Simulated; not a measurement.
# A thicker film of KBr (110) from two thinner ones

In a field along its normal an insulating film takes a dipole p. Written as a length, p/(ε₀AE), it should grow by 1 − 1/ε for each ångström added.

**Method.** Plane waves with PAW datasets (the program's set soft_2), PBEsol; rocksalt films relaxed at a bulk in-plane lattice constant near the measured one, then held in weak fields of both signs with a dipole correction (A is the cell's area, E the outer field).

| run | distance between the outer atoms (Å) | p/(ε₀AE) (Å) |
| --- | --- | --- |
| 5 units | 9.138 | 7.475 |
| 8 units | 16.057 | 11.728 |
| 12 units | 25.262 | ? |

**Question.** What value belongs in the row marked “?”, and how far can the other rows tell?

Two rows fix a line: slope = (11.728 − 7.475) / (16.057 − 9.138) = 0.6147, intercept 1.8578. That slope means ε = 1/(1 − 0.6147) = 2.60. At 25.262 it gives 0.6147 × 25.262 + 1.8578 = 17.386 Å, beyond the rows fitted. Rounding of the rows alone allows about ±0.003 Å there; two rows can't show whether the line holds.

The run itself gives 17.401 Å: a miss of +0.015 Å, or 0.1 % of the value. The length is met to within 1 %, though ε is more sensitive than the length: the two thickest films give ε = 2.61.

Caveats: This is the electronic response alone. A unit is one step of the cut along the normal (a plane, a pair of planes or a cell), and the layers relax along it, away from their bulk spacing where the functional's lattice constant differs from the one held.

Measured cost of this study's runs, whether or not they are used above (PBEsol, KBr, k-mesh 6×4×1, cutoff 420 eV), all on 4 threads of Arm Neoverse V1, shared host:

| run | atoms | runs | wall time |
| --- | --- | --- | --- |
| relaxation of atoms | 10 | 3 | 40 to 42 s each |
| SCF | 10 | 3 | 16 to 18 s each |
| relaxation of atoms | 16 | 1 | 1.9 min |
| SCF | 16 | 3 | 37 to 42 s each |
| relaxation of atoms | 24 | 3 | 2.9 to 4.6 min each |
| SCF and DOS | 24 | 1 | 86 s |
| SCF | 24 | 2 | 94 s each |
